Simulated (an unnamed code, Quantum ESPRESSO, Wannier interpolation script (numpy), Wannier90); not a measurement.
# 1T TaS2 monolayer in the unnamed code and in Quantum ESPRESSO with Wannier90, part 2 of 2

The same cell of 1T TaS2 monolayer goes through two programs. Which numbers are robust?

unnamed code, and Quantum ESPRESSO with Wannier90; PBE, plane waves, spinors with spin–orbit coupling; Wannier interpolation.

So far. Step 7 (Berry-phase sums): On the meshes from coarse to fine the spin Hall component z:xy at 100 K reads -0.100, -0.099 and -0.100 (hbar/e) e²/h. The value is small, and the last step changes it by about 8.3e-4. Step 8 (The state with spin–orbit coupling, Quantum ESPRESSO): The run, held to time reversal, converged; its Fermi energy lies at 0.54 eV on this program's zero.

## Step 11: Wannier90

The subspace is chosen for smoothness across the zone with the frozen states kept; with no localisation steps the functions are the projections of the trial orbitals on that subspace.

Contents of w.win:

```
num_wann = 28
num_bands = 94
exclude_bands = 1-8
dis_win_max = 21.36
dis_froz_max = 3.54
dis_num_iter = 100
dis_conv_tol = 1e-7
dis_mix_ratio = 0.8
num_iter = 0
conv_tol = 1e-6
conv_window = 4
num_print_cycles = 50
guiding_centres = true
spinors = true
spn_formatted = true
write_u_matrices = true
begin projections
f=-0.000000,-0.000000,0.500000:s;d
f=0.333333,0.666667,0.594732:s;p
f=0.666667,0.333333,0.405268:s;p
end projections
begin unit_cell_cart
ang
 3.38252926 0.00000000 0.00000000
 -1.69126463 2.92935626 -0.00000000
 0.00000000 -0.00000000 16.17000000
end unit_cell_cart
begin atoms_frac
Ta -0.00000000 -0.00000000 0.50000000
S 0.33333333 0.66666667 0.59473249
S 0.66666667 0.33333333 0.40526751
end atoms_frac
mp_grid = 5 5 1
begin kpoints
 0.0000000000 0.0000000000 0.0000000000
 0.0000000000 0.2000000000 0.0000000000
 0.0000000000 0.4000000000 0.0000000000
 ... (the rest of the uniform mesh)
end kpoints
```

Command:

```
> OMP_NUM_THREADS=1 mpirun -n 4 wannier90.x w > wannier90.out
```

Numbers from this step:

```yaml
gauge_invariant_spread: 33.01 Å²
diagonal_spread: 0.02762 Å²
off_diagonal_spread: 9.426 Å²
total_spread: 42.47 Å²
```

Interpolated by postw90 (geninterp) along a path through the zone, the model misses the run's bands near the Fermi energy by 31 meV r.m.s. (109 meV at most).

## Step 12: Sums over the zone

The same sums are made on Wannier90's model.

A script takes Wannier90's subspace and gauge as they are, with no iterations of its own, and reads the exact spin matrices. Pairs of states closer than 0.02 eV are damped in the spin and orbital sums (the key broadening serves the optics alone). Meshes are rounded to multiples of the Wannier mesh, and the results are averaged over the point group, which imposes its zeros and equalities. The cell holds 16.2 Å along the normal, vacuum included. Logs give S/cm of that cell; tables and results give the sheet's conductance, and components with a current or field along the normal have no meaning.

Contents of berry.in:

```
seed = w
model = wannier90
reduce_mesh = true
fermi_energy = 0.54138
temperature = 100
threads = 4
electrons = 17
meshes = 55 55 1  120 120 1  180 180 1
outer_window = -14.32 21.36
frozen_window = -14.32 3.54
broadening = 0.1
```

Command:

```
> python berry.py berry.in
```

The job ended after 4.3 s (4 threads; peak memory 0.19 GiB).

The model follows the run's bands within 1.5 eV of the Fermi energy to 31 meV r.m.s. and 109 meV at worst, inside the 50 and 400 meV that were set as limits.

On the meshes from coarse to fine the spin Hall component z:xy at 100 K reads -0.089, -0.089 and -0.089 (hbar/e) e²/h. The value is small.

## Step 13: Side by side

Potentials: PAW in the unnamed code, norm-conserving in Quantum ESPRESSO. Cutoffs 420 and 530.6 eV, self-consistent meshes 7×7×1 and 7×7×1, smearing 0.05 and 0.05 eV.

```
                                              quantity  unnamed  Quantum ESPRESSO
                spin Hall conductivity ((hbar/e) e²/h)     -0.1            -0.089
miss along the path near the Fermi energy, r.m.s. (eV)  0.02897             0.031
```

The runs together. Table of spin Hall conductivity by shift of the Fermi energy, zero at the neutral filling; values in (hbar/e) e²/h:

```
shift of the Fermi energy (eV)  unnamed  Quantum ESPRESSO
                         -1.50   0.112             0.151
                         -1.40    0.13             0.167
                         -1.35   0.143             0.179
                         -1.25   0.174             0.208
                         -1.20   0.195             0.227
                         -1.10   0.246              0.27
                         -1.00   0.267             0.271
                         -0.95   0.255             0.235
                         -0.85   0.066             0.041
                         -0.75  -0.066            -0.056
                         -0.70  -0.066            -0.054
                         -0.60  -0.072            -0.059
                         -0.55  -0.074            -0.061
                         -0.45  -0.077            -0.064
                         -0.35   -0.08            -0.067
                         -0.30  -0.081            -0.068
                         -0.20  -0.083            -0.073
                         -0.10  -0.089            -0.078
                         -0.05  -0.093            -0.082
                          0.00    -0.1            -0.089
                          0.05  -0.145            -0.143
                          0.10  -0.223             -0.22
                          0.20  -0.124            -0.098
                          0.30  -0.162            -0.117
                          0.35  -0.176            -0.134
                          0.45  -0.179            -0.154
                          0.55   -0.18            -0.174
                          0.60  -0.209            -0.204
                          0.70  -0.243            -0.271
                          0.75  -0.249            -0.291
                          0.85  -0.191            -0.283
                          0.95  -0.188            -0.288
                          1.00  -0.205            -0.294
                          1.10  -0.245            -0.309
                          1.20  -0.263            -0.311
                          1.25  -0.261            -0.293
                          1.35  -0.152            -0.138
                          1.40  -0.079             0.033
                          1.50  -0.073             0.052
```

## Step 14: Summary of results

```
spin Hall conductivity, unnamed          : -0.1 (hbar/e) e²/h
spin Hall conductivity, Quantum ESPRESSO : -0.089 (hbar/e) e²/h
```

**Reading.** The spin Hall conductivities, -0.1 and -0.089, differ by 11 % of the larger. Over the scan the two curves (z:xy) lie furthest apart at a shift of 1.45 eV (-0.079 against 0.054), which is 42 % of the larger curve's peak. Both models are summed by one script on like meshes, so this tests the states and the Wannier functions, not the sum. The spin operators differ too: projected for the unnamed code, exact for Quantum ESPRESSO. Only the intrinsic part is computed; wherever there are carriers, scattering adds side-jump and skew parts of either sign.

[Logs and program files are shortened in this print: banners, set-up blocks, solver, clock and traceback lines can be left out without a mark of their own.]

[Logs are printed without paths, hosts, clocks, repeated set-up lines and the standing remarks that a program may print on its own settings, such as how far it seeks lower states.]

[Hosts, paths, dates, database ids (printed as entryN), source tags and the programs' standing remarks are cut or masked in the printed files.]

[Where a cell is said to come from a database of computed structures, the database is the Materials Project.]

[Lattice constants of own cells that a recipe calls measured were typed without a cited source.]

[This study's Quantum ESPRESSO runs used version 7.5.]
